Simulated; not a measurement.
# λ, α²F and ρ(T) of Mo2C (Pbcn), part 2 of 3

Aim: how strongly do electrons couple to phonons in Mo2C (Pbcn), and what resistivity does that give?

DFT PBEsol, scalar-relativistic, plane waves, PAW; PAW set soft_1.

So far. Step 2 (Relaxing cell and atoms): The largest force is now 0.0028 eV/Å and the largest stress component 0.049 GPa. Step 3 (Tight relaxation): The largest force is now 2.2e-4 eV/Å and the largest stress component 6.5e-4 GPa, small enough for phonons. The relaxed cell has a, b, c = 4.714, 5.998, 5.175 Å (conventional setting).

**4. Phonons by linear response: q 2×1×2, k 4×3×4**

Couplings are defined for a stable lattice alone, so phonons come first.

input.yaml reads:

```yaml
crystal:
  lattice:
    - [4.7141610573, 0.0, 0.0]
    - [0.0, 5.9980010731, 0.0]
    - [0.0, 0.0, 5.17549571]
  atoms:
    - { symbol: Mo, position: [0.2457411574, 0.1224015411, 0.0796732687] }
    - { symbol: Mo, position: [0.2542588426, 0.3775984589, 0.5796732687] }
    - { symbol: Mo, position: [0.7457411574, 0.3775984589, 0.9203267313] }
    - { symbol: Mo, position: [0.7542588426, 0.1224015411, 0.4203267313] }
    - { symbol: Mo, position: [0.7542588426, 0.8775984589, 0.9203267313] }
    - { symbol: Mo, position: [0.7457411574, 0.6224015411, 0.4203267313] }
    - { symbol: Mo, position: [0.2542588426, 0.6224015411, 0.0796732687] }
    - { symbol: Mo, position: [0.2457411574, 0.8775984589, 0.5796732687] }
    - { symbol: C, position: [0.0, 0.377257054, 0.25] }
    - { symbol: C, position: [0.5, 0.122742946, 0.75] }
    - { symbol: C, position: [0.0, 0.622742946, 0.75] }
    - { symbol: C, position: [0.5, 0.877257054, 0.25] }
kpoints:
  mp_grid: { grid: [4, 3, 4] }
hamiltonian:
  xc: pbesol
  pseudopotentials: { kind: paw, paw: { folder: soft_1 }, xc_functional: pbe }
scf:
  occupations: { method: methfessel_paxton, width: 0.2 }
output:
  eigenvalues: true
phonons:
  method: dfpt
  qmesh: [2, 1, 2]
  temperatures: { t_max: 1000, t_step: 50 }
  qpath:
    path:
      - [[0.0, 0.0, 0.0], [0.5, 0.0, 0.0], [0.5, 0.5, 0.0], [0.0, 0.5, 0.0], [0.0, 0.0, 0.0], [0.0, 0.0, 0.5], [0.5, 0.0, 0.5], [0.5, 0.5, 0.5], [0.0, 0.5, 0.5], [0.0, 0.0, 0.5]]
      - [[0.5, 0.0, 0.0], [0.5, 0.0, 0.5]]
    npoints: 6
```

The run is started by

```console
$ dft run input.yaml --threads 16 --pin off --max-ram 92160MiB --backend cuda --events-out ev --progress --plain --runs-dir out --max-vram 78GiB
```

Numbers of over 12 decimals in the logs are rounded to 6 here.

What it wrote:

```text
[...]
concurrent solve slots: 9 of 16 are kept, ahead of what memory takes: no pass of the eigensolver takes more rounds on 9
[...]
Crystal: 12 atoms, lattice volume = 146.340 Å³
Basis set: ecut = 420 eV, 2851 PW (Γ), exchange–correlation on 64×96×72 points (8 copies of the dense FFT grid, shifted against one another)
Bands: 77, of which v1, the nominal top of the filled ones, is band 64 counted from 1 (63 counted from 0)
Symmetry: 8 space group operations
k-points: 18 of 48
[...]
SCF iter   1: F=—  HF=-40183.531646 eV  |F-HF|=—  |Δ(HF+E_count)|=         —  Δρ=1.61e-1  dr2=5.26e1  ethr=3.10e-3  ⟨swp⟩=4.8  Hψ=4662  notcnv=0
[...]
SCF iter   6: F=—  HF=-40169.112027 eV  |F-HF|=—  |Δ(HF+E_count)|=   3.71e-4  S|Δr|=    0.00e0  Δρ=6.43e-5  dr2=3.38e-6  ethr=7.96e-8  ⟨swp⟩=2.3  Hψ=2351  notcnv=0  defer=55
[...]
SCF iter   9: F=—  HF=-40169.112492 eV  |F-HF|=—  |Δ(HF+E_count)|=   1.80e-9  S|Δr|=    0.00e0  Δρ=5.20e-7  dr2=4.57e-10  ethr=5.59e-12  ⟨swp⟩=2.0  Hψ=1836  notcnv=0  defer=55
[...]
SCF iter  11: F=-40169.112492 eV  HF=-40169.112492 eV  |F-HF|=0.00e0  |Δ(HF+E_count)|=  7.28e-12  S|Δr|=    0.00e0  Δρ=2.76e-8  dr2=1.27e-12  ethr=1.00e-12  ⟨swp⟩=12.2  Hψ=6393  notcnv=0
SCF 1 converged in 11 iterations: F = -40169.112492 eV  dr2 = 1.27e-12
[...]
phonons: the bands overlap, so this run is a metal and interpolates without the dipole-dipole term. If the crystal is really an insulator or semiconductor, its LO-TO splitting is missing
[...]
SCF converged after 11 iterations
[...]
--- Phonons (Γ-DFPT): 6 representative perturbations + reference (Σ response iterations 30) ---
  ASR residual: 1.832e-5 → 0.000e0 eV/Å²; symmetrization residual: 7.706e-10 eV/Å²
  ASR residual per site (eV/Å²): 4.31e-6 4.31e-6 4.31e-6 4.31e-6 4.31e-6 4.31e-6 4.31e-6 4.31e-6 1.83e-5 1.83e-5 1.83e-5 1.83e-5
  Γ frequencies (cm⁻¹): 0.00 0.00 0.00 134.23 150.19 150.77 157.36 163.52 171.09 174.30 184.58 187.92 189.58 197.81 199.35 201.85 204.49 207.93 211.10 219.96 242.33 251.93 257.13 320.39 619.35 620.97 621.19 627.27 646.83 666.28 670.88 676.33 681.33 691.67 697.07 721.13
--- Phonons (arbitrary-q DFPT): 4 irreducible q on the 2×1×2 mesh ---
  q = [0.0000, 0.0000, 0.0000] (star 1, of the zone-centre solve; hermiticity 7.75e-11, symmetrization 3.65e-14): -0.00 -0.00 -0.00 134.23 150.19 150.77 157.36 163.52 171.09 174.30 184.58 187.92 189.58 197.81 199.35 201.85 204.49 207.93 211.10 219.96 242.33 251.93 257.13 320.39 619.35 620.97 621.19 627.27 646.83 666.28 670.88 676.33 681.33 691.67 697.07 721.13
  q = [0.0000, 0.0000, -0.5000] (star 1, 6 solved perturbations in 138 linear systems a pass and spin channel, the states on 18 of 48 k-point pairs; hermiticity 1.42e-10, symmetrization 5.25e-14): 115.16 115.16 116.66 116.66 148.35 148.35 158.33 158.33 182.13 182.13 188.08 188.08 188.14 188.14 202.65 202.65 203.79 203.79 210.73 210.73 235.30 235.30 285.37 285.37 622.84 622.84 625.32 625.32 650.49 650.49 663.68 663.68 682.94 682.94 703.59 703.59
[...]
sum rule: each row above includes the acoustic sum rule's correction from the zone centre's row sums; it moved no ω² by more than (0.66 cm⁻¹)²
  mesh force constants: q→R imaginary residual 0.00e0; ASR residual 1.832e-5 → 0.000e0 eV/Å²; symmetrization residual 1.421e-14 eV/Å²
  interpolated dispersion: 62 rows × 36 modes
  density of states and harmonic sums: on the 14×11×12 q-mesh, interpolated from the force constants of a 2×1×2 supercell (no non-analytic term)
  largest difference from the sums on the solved wave vectors: F 1.46e-1 eV, S 2.10e-4 and C_V 6.45e-5 eV/K
  zero-point energy: 0.765308 eV/cell   skipped modes (ω ≤ 0): 3   left out of the sums: 4.51e-5 of the cell's modes: C_V's classical limit lies that fraction below 3 k_B per atom; for a crystal, a wire or a layer, F and S can be off by more, and a phonons.interpolated_qmesh denser along its periods is the remedy for the sampling
```

Elapsed: 6.3 s, on 1 × NVIDIA GB200 with 16 threads of Arm Neoverse V2, shared host; peak memory 2.3 GiB; 30 s of CPU time.

Numbers from this step:

```
zero point energy                                                              : 0.7653 eV/cell
share of imaginary modes in the plain interpolation between solved wavevectors : 0
highest frequency, solved or plainly interpolated                              : 721.1 cm⁻¹
Debye temperature (second moment)                                              : 765 K
```

Solved on the 2×1×2 mesh alone; all other wavevectors are interpolated, and an axis with one point has no dispersion of its own. Phonon branches along the path, in cm⁻¹:

```
    point  branch 1  branch 2  branch 3  branch 4  branch 33  branch 34  branch 35  branch 36
        Γ         0         0         0       134        681        692        697        721
  halfway        63        64       108       126        681        682        695        714
        X       101       101       109       109        688        688        697        697
  halfway       102       102       114       114        686        686        697        697
        S       107       107       115       115        683        683        696        696
  halfway       107       107       112       112        679        679        701        701
        Y       102       102       116       116        687        687        704        704
  halfway        55        62        85       137        678        691        697        716
        Γ         0         0         0       134        681        692        697        721
  halfway        65        65       118       146        676        699        701        706
        Z       115       115       117       117        683        683        704        704
  halfway       111       111       129       129        683        683        701        701
        U       130       130       130       130        692        692        692        692
  halfway       130       130       130       130        692        692        692        692
        R       130       130       130       130        692        692        692        692
  halfway       124       124       134       134        688        688        692        692
        T       129       129       129       129        689        689        689        689
  halfway       121       121       124       124        684        684        699        699
        Z       115       115       117       117        683        683        704        704
jump to X       101       101       109       109        688        688        697        697
  halfway       118       118       128       128        688        688        695        695
        U       130       130       130       130        692        692        692        692
```

Among the solved wavevectors the lowest mode, translations apart, is 101 cm⁻¹, so these are real on this k mesh.

**5. Resistivity: q 2×1×2, k 6×4×4, scattering 8×8×8**

Phonons, couplings and the Boltzmann equation in one run.

Edit input.yaml of step 4 so:

```diff
@@ -19,3 +19,3 @@
 kpoints:
-  mp_grid: { grid: [4, 3, 4] }
+  mp_grid: { grid: [6, 4, 4] }
 hamiltonian:
@@ -36 +36,5 @@
     npoints: 6
+  electrical_resistivity:
+    mesh: [8, 8, 8]
+    temperatures: [20.0, 50.0, 80.0, 100.0, 150.0, 200.0, 273.0, 300.0, 400.0, 500.0, 600.0, 800.0]
+  superconductivity: { mesh: [8, 8, 8] }
```

What it wrote:

```text
[...]
Crystal: 12 atoms, lattice volume = 146.340 Å³
Basis set: ecut = 420 eV, 2851 PW (Γ), exchange–correlation on 64×96×72 points (8 copies of the dense FFT grid, shifted against one another)
Bands: 77, of which v1, the nominal top of the filled ones, is band 64 counted from 1 (63 counted from 0)
Symmetry: 8 space group operations
k-points: 36 of 96
[...]
SCF iter   1: F=—  HF=-40183.497502 eV  |F-HF|=—  |Δ(HF+E_count)|=         —  Δρ=1.61e-1  dr2=5.25e1  ethr=3.10e-3  ⟨swp⟩=4.8  Hψ=9418  notcnv=0
[...]
SCF iter   2: F=—  HF=-40171.544911 eV  |F-HF|=—  |Δ(HF+E_count)|=    1.20e1  S|Δr|=    0.00e0  Δρ=6.87e-2  dr2=8.97e0  ethr=3.10e-3  ⟨swp⟩=2.9  Hψ=5611  notcnv=0  defer=99
[...]
SCF iter  11: F=-40169.108490 eV  HF=-40169.108490 eV  |F-HF|=0.00e0  |Δ(HF+E_count)|=  1.46e-11  S|Δr|=    0.00e0  Δρ=2.78e-8  dr2=1.20e-12  ethr=1.00e-12  ⟨swp⟩=12.2  Hψ=12586  notcnv=0
SCF 1 converged in 11 iterations: F = -40169.108490 eV  dr2 = 1.20e-12
[...]
NSCF: frozen V_eff on 36 k-points
[...]
DFPT response loops at q = (0, 0, 0) (fractional): preconditioner auto → Kerker (q_TF=auto, 2.668 Å⁻¹) (partly filled bands, converged f_vac=0.000); β = 1.00, the filter's whole step (`scf.mixing.beta` (0.50) is not read by the response loops under this deck's `scf.mixing.preconditioner`; to damp them name `kerker` or `kerker_dos`, under which they read `scf.mixing.beta`, and type it under 1.00, their step now; both keys bind the ground state too); Anderson in place of MSR1; while a model of the screening serves, it and β = 1 on shorter waves in the place of filter and β
[...]
SCF 2 converged in 11 iterations: F = -40169.108490 eV  dr2 = 1.24e-12
[...]
SCF converged after 11 iterations
[...]
mean free path at 80 K (of a tensor a third of its trace): 36.6 nm by what each carries, 30.6 by the Fermi surface alone
  Hall coefficient in a weak field at 80 K (a third of the trace): -1.849e-10 m³/C (how far it moves between the two finest meshes is not known); by each state's relaxation time: -1.833e-10 m³/C; by a constant relaxation time: -1.798e-10 m³/C
[...]
the resistivity times a path that all electrons share, by the Fermi surface of the deck's mesh alone (a third of the trace): 1.093e-15 Ω·m²
  not converged in the mesh (λ; λ_tr; the resistivity at 20 K by 37.90 %; the resistivity at 50 K by 19.83 %; the resistivity at 80 K by 19.29 %; the resistivity at 100 K by 19.05 %; the resistivity at 150 K by 18.66 %; the resistivity at 200 K by 18.30 %; the resistivity at 273 K by 17.72 %; the resistivity at 300 K by 17.51 %; the resistivity at 400 K by 16.82 %; the resistivity at 500 K by 16.32 %; the resistivity [...]
  vibrations of 4 cells: unjudged by the run; compare a larger repeat
  the changes of the potential over all sites missed a rigid shift's by 0.00 % (the site terms' by 0.02 %)
  between the force constants' wavevectors the phonons are obtained by Fourier interpolation alone: along a vector of fewer than three repeats the shortest translation of the supercell is 5.998 Å, and under 7.500 Å the phonon self-energy is left out by default: enlarge phonons.supercell (under dfpt, phonons.qmesh)
--- Superconductivity: potentials and phonons of a 2×1×2 supercell ---
           mesh         λ    ħω_log (meV)  μ* declared at (meV)
          8×8×8    0.6155          23.511               33.928
          4×4×4    0.4875          23.417               33.729
  λ by the species' shares of the modes' patterns: Mo 0.5364, C 0.0791
  with the Fermi level up to 88.4 meV (the hardest mode) off, states and modes as they are: density of states 2.8243 to 3.7870 /eV of one spin and cell, λ 0.5327 to 0.7386
  transition temperature on the deck's mesh (K), isotropic and anisotropic, restricted to the Fermi surface (FSR) and over the full bandwidth (FBW), and the last with the density of states resolved in a narrower window:
        μ*   McMillan   Allen–Dynes      iso. FSR      iso. FBW    aniso. FSR    aniso. FBW  narrow window
      0.08      8.160         8.471         7.717         7.755         7.910         7.933          7.941
      0.10      6.731         6.961         6.224         6.252         6.412         6.429          6.431
      0.12      5.421         5.590         4.918         4.939         5.098         5.112          5.109
      0.13      4.816         4.959         4.334         4.353         4.509         4.523          4.517
      0.14      4.245         4.366         3.796         3.813         3.966         3.979          3.970
      0.16      3.212         3.296         2.852         2.867         3.009         3.023          3.010
      0.20      1.604         1.640         1.459         1.472         1.585         1.599          1.581
  isotope coefficients −∂ln Tc/∂ln M under μ* = 0.13, the force constants as they are, of the isotropic transitions restricted to the Fermi surface and over the full bandwidth: Mo 0.413 and 0.416, C -0.023 and -0.023
  gaps at the Fermi level over the full bandwidth under μ* = 0.1, 1.607 K: 0.676 to 1.218 meV
[...]
not converged in the mesh (λ, the transition temperature): between neighbouring meshes, the two finest first, λ moves by 20.80 % and the anisotropic transition temperature over the full bandwidth at μ* = 0.13 by 62.08 %; converged means that the two finest part by at most 2.00 % and 5.00 %
  vibrations of 4 cells: unjudged by the run; compare a larger repeat
[...]
```

It took 2.2 min on 1 × NVIDIA GB200 with 16 threads; peak memory 5 GiB; 24 min of CPU time.

This step gave:

| Property | Result |
| --- | --- |
| zero point energy | 0.7644 eV/cell |
| highest frequency, solved or plainly interpolated | 713.2 cm⁻¹ |
| resistivity at 300 K | 31.14 μΩ cm, mean of the axes |
| coupling constant λ | 0.6155 |
| density of states at the Fermi level | 3.166 states/eV a spin and cell |
| log mean phonon energy ħω_log | 23.51 meV |
| transport coupling constant λ_tr | 0.6144, 0.6149, 0.6194 (xx, yy, zz) |
| Drude plasma energy | 4.858, 4.075, 5.002 eV (xx, yy, zz) |
| resistivity times mean free path | 9.753, 14.29, 8.732 × 10⁻¹⁶ Ω m² (xx, yy, zz) |
| second-moment phonon energy ħω₂ | 33.93 meV |

Phonon-limited, linearised Boltzmann equation on a 8x8x8 mesh. The resistivity by temperature; values in μΩ cm:

| temperature (K) | along x | along y | along z |
| --- | --- | --- | --- |
| 20 | 0.00682 | 0.0108 | 0.00730 |
| 50 | 0.707 | 1.01 | 0.675 |
| 80 | 3.15 | 4.50 | 2.99 |
| 100 | 5.28 | 7.54 | 5.01 |
| 150 | 10.8 | 15.6 | 10.3 |
| 200 | 16.4 | 23.7 | 15.6 |
| 273 | 24.4 | 35.5 | 23.4 |
| 300 | 27.3 | 39.9 | 26.2 |
| 400 | 37.9 | 55.9 | 36.8 |
| 500 | 48.1 | 71.8 | 47.3 |
| 600 | 58.1 | 87.6 | 57.9 |
| 800 | 77.7 | 119 | 79.3 |

By its own test the run is not converged in the mesh. λ = 0.616 and 31.1 μΩ cm at 300 K. The run's own test puts 18 % between its two finest meshes on the component of the resistivity at 300 K that moves most, so it is not converged. By the run's own test λ moves by 21 % between its two finest scattering meshes.

**6. Resistivity: q 2×2×2, k 6×4×6, scattering 8×8×8**

The next rung changes the q mesh, which sets the reach of the force constants and couplings; the k mesh of the density and its response; the phonon self-energy between the q points, now taken in.

Edit input.yaml of step 5 so:

```diff
@@ -19,3 +19,3 @@
 kpoints:
-  mp_grid: { grid: [6, 4, 4] }
+  mp_grid: { grid: [6, 4, 6] }
 hamiltonian:
@@ -29,3 +29,3 @@
   method: dfpt
-  qmesh: [2, 1, 2]
+  qmesh: [2, 2, 2]
   temperatures: { t_max: 1000, t_step: 50 }
```

What it wrote:

```text
Warning: phonons: the dynamical matrix that this run interpolates holds no multipole term above the dipole-dipole one, and a site of this crystal is no centre of inversion, so its interpolated transverse optical and acoustic branches and sound speeds can stay off near Gamma, and the density of states and the thermodynamics with them. What a run solves at a wave vector of phonons.qpoints, Gamma apart, where the deck admits one, is free of this, and under fd what a larger phonons.supercell samples
[...]
0.12      4.916         5.059         4.449         4.469         4.630         4.643          4.640
      0.13      4.327         4.448         3.886         3.904         4.063         4.075          4.069
      0.14      3.777         3.877         3.372         3.388         3.542         3.554          3.545
      0.16      2.792         2.860         2.479         2.493         2.634         2.647          2.634
      0.20      1.306         1.333         1.197         1.209         1.317         1.330          1.313
[...]
vibrations of 8 cells: unjudged by the run; compare a larger repeat
[...]
[key lines of the parts left out:]
SCF converged after 10 iterations
```

The job ended after 3.9 min (1 × NVIDIA GB200 with 16 threads; peak memory 6.4 GiB).

Numbers from this step:

* zero point energy: 0.7675 eV/cell
* highest frequency, solved or plainly interpolated: 716.4 cm⁻¹
* Debye temperature (second moment): 766 K
* resistivity at 300 K: 29.91 μΩ cm, mean of the axes
* coupling constant λ: 0.5925
* log mean phonon energy ħω_log: 24.27 meV
* transport coupling constant λ_tr: 0.5946, 0.5907, 0.5991 (xx, yy, zz)
* Drude plasma energy: 4.856, 4.073, 4.997 eV (xx, yy, zz)
* resistivity times mean free path: 9.757, 14.29, 8.744 × 10⁻¹⁶ Ω m² (xx, yy, zz)
* second-moment phonon energy ħω₂: 34.55 meV

Phonon-limited, linearised Boltzmann equation on a 8x8x8 mesh. The resistivity by temperature; values in μΩ cm:

```
temperature (K)  along x  along y  along z
             20  0.00483  0.00744  0.00520
             50    0.616    0.869    0.587
             80     2.92     4.10     2.76
            100     4.96     7.00     4.69
            150     10.3     14.8     9.83
            200     15.7     22.6     15.0
            273     23.5     33.9     22.5
            300     26.3     38.1     25.3
            400     36.6     53.6     35.5
            500     46.5     68.8     45.7
            600     56.2     84.0     55.9
            800     75.1      114     76.6
```

By its own test the run is not converged in the mesh. λ = 0.593 and 29.9 μΩ cm at 300 K, against 0.616 and 31.1 in the run with q 2×1×2, k 6×4×4, scattering 8×8×8 (-3.7 % and -3.9 %). The run's own test puts 18 % between its two finest meshes on the component of the resistivity at 300 K that moves most, more than that change; on the next coarser mesh the mean ρ changes by -4.7 % between the two runs, against -3.9 % on the finest. By the run's own test λ moves by 21 % between its two finest scattering meshes.

(Part 2 of 3 ends here.)

[Logs are printed without paths, hosts, clocks, repeated set-up lines and the standing remarks that a program may print on its own settings, such as how far it seeks lower states.]

[Hosts, paths, dates, database ids (printed as entryN), source tags and the programs' standing remarks are cut or masked in the printed files.]
